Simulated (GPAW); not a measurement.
```xyz
7
Lattice="2.740 0.000 0.000 1.370 2.373 0.000 0.000 0.000 26.979" Properties=species:S:1:pos:R:3 subject="A 7-layer slab of Os(0001) in an electric field" method="GPAW, PAW setups; slab in vacuum (and 2 further levels or steps)" program="GPAW 26.7.0" settings_of_one_run="mode pw, cutoff 400 eV, PBE, k mesh (13, 13), fermi-dirac smearing, smearing width 0.1 eV, nbands 160, dipole on, probe 4.8 Å" cost="10 runs, 2.9 h in all on 1 thread of Arm Neoverse V2, shared host (the runs of this entry)" notes="The in-plane lattice was kept as typed, which isn’t the functional’s own and leaves some strain; spin-orbit coupling and temperature are left out." work_function_upper_and_lower_face="5.323 and 5.375 eV" dipole_along_the_normal="0.00188 e Å" induced_dipole_per_field="0.594 e Å per V/Å" out_of_plane_polarisability_per_area_alpha_eps_0_a="16.5 Å"
Os    0.000    0.000    7.000
Os    2.740    1.582    9.163
Os    0.000    0.000   11.326
Os    2.740    1.582   13.510
Os    0.000    0.000   15.696
Os    2.740    1.582   17.868
Os    0.000    0.000   19.965
```

[Logs are printed without paths, hosts, clocks, repeated set-up lines and the standing remarks that a program may print on its own settings, such as how far it seeks lower states.]

[Hosts, paths, dates, database ids (printed as entryN), source tags and the programs' standing remarks are cut or masked in the printed files.]
